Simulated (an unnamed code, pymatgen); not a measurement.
## What does NaTaO2 look like in a diffractometer?

Space group R-3m (no. 166), a = 2.9365 Å, c = 17.9388 Å.

| site | atom | x | y | z |
| --- | --- | --- | --- | --- |
| 3a | Ta | 0 | 0 | 0 |
| 3b | Na | 2/3 | 1/3 | 5/6 |
| 6c | O | 0 | 0 | 0.7435 |

A made-up structure: cell and coordinates come from a PBE relaxation of a made-up starting structure.

Predict the lines for neutrons of λ = 1.494 Å, 0° to 90° (all lines), with isotropic B of 0.68 Å² (Ta), 1.21 Å² (Na) and 1.55 Å² (O).

```
2θ (°)   d (Å)      I     hkl
14.353  5.9796   11.8     003
28.937  2.9898    0.0     006
34.515  2.5179    2.4     101
35.554  2.4467    0.1     012
39.470  2.2122  100.0     104
42.205  2.0748    0.3     015
44.021  1.9932    0.0     009
48.890  1.8051    6.1     107
52.736  1.6819   53.3     018
59.960  1.4949   12.8  0 0 12
61.163  1.4683   41.7     110
61.273  1.4659    0.0  1 0 10
63.185  1.4259    4.1     113
65.933  1.3728    5.4  0 1 11
69.055  1.3179    0.0     116
72.164  1.2684    0.7     021
72.789  1.2590    0.0     202
75.269  1.2233   27.5     024
76.034  1.2129    0.1  1 0 13
77.111  1.1985    0.2     205
77.309  1.1959    1.9  0 0 15
81.506  1.1443    0.2  0 1 14
81.962  1.1391    2.4     027
84.962  1.1061   21.2     208
```

The strongest lines are 104 at 39.47°, 018 at 52.74° and 110 at 61.16°. These are simulated lines (pymatgen; kinematic powder neutron diffraction, constant wavelength, bound coherent scattering lengths of natural elements, Lorentz factor 1/(sin² θ cos θ), nuclear scattering alone). In this Laue class inequivalent planes fall at the same angle; a line is named by one strong member, which may differ between radiations.

Intensity goes as |F|² × multiplicity × Lorentz factor, with F = Σ b exp(−B s²) × Σ exp 2πi(hx + ky + lz) over the elements, s = sin θ/λ (b in fm):

| hkl | s (Å⁻¹) | Ta: b·T × phase sum | Na: b·T × phase sum | O: b·T × phase sum | abs F | m | L | I |
| --- | --- | --- | --- | --- | --- | --- | --- | --- |
| 104 | 0.226 | 6.67 × (3.00) | 3.41 × (3.00) | 5.36 × (5.92) | 62.0 | 6 | 9.3 | 100.0 |
| 0 1 11 | 0.364 | 6.31 × (3.00) | 3.09 × (-3.00) | 4.72 × (2.59) | 21.9 | 6 | 4.0 | 5.4 |
| 006 | 0.167 | 6.78 × (3.00) | 3.51 × (3.00) | 5.56 × (-5.82) | 1.5 | 2 | 16.5 | 0.0 |

For 104, |F| is 99 % of what all atoms in phase would give; for 006 it is 2 %.

Measured cost of the runs behind these results (NaTaO2), all on 4 threads of Arm Neoverse V1, shared host:

| program | run | level | atoms | k-mesh | cutoff | wall time |
| --- | --- | --- | --- | --- | --- | --- |
| pymatgen | neutron powder pattern | – | – | – | – | 1.8 s |
| unnamed code | cell relaxation | PBE | 4 | 10×10×10 | 420 eV | 14 s |

[Logs are printed without paths, hosts, clocks, repeated set-up lines and the standing remarks that a program may print on its own settings, such as how far it seeks lower states.]

[A formula made up here can match a known compound.]
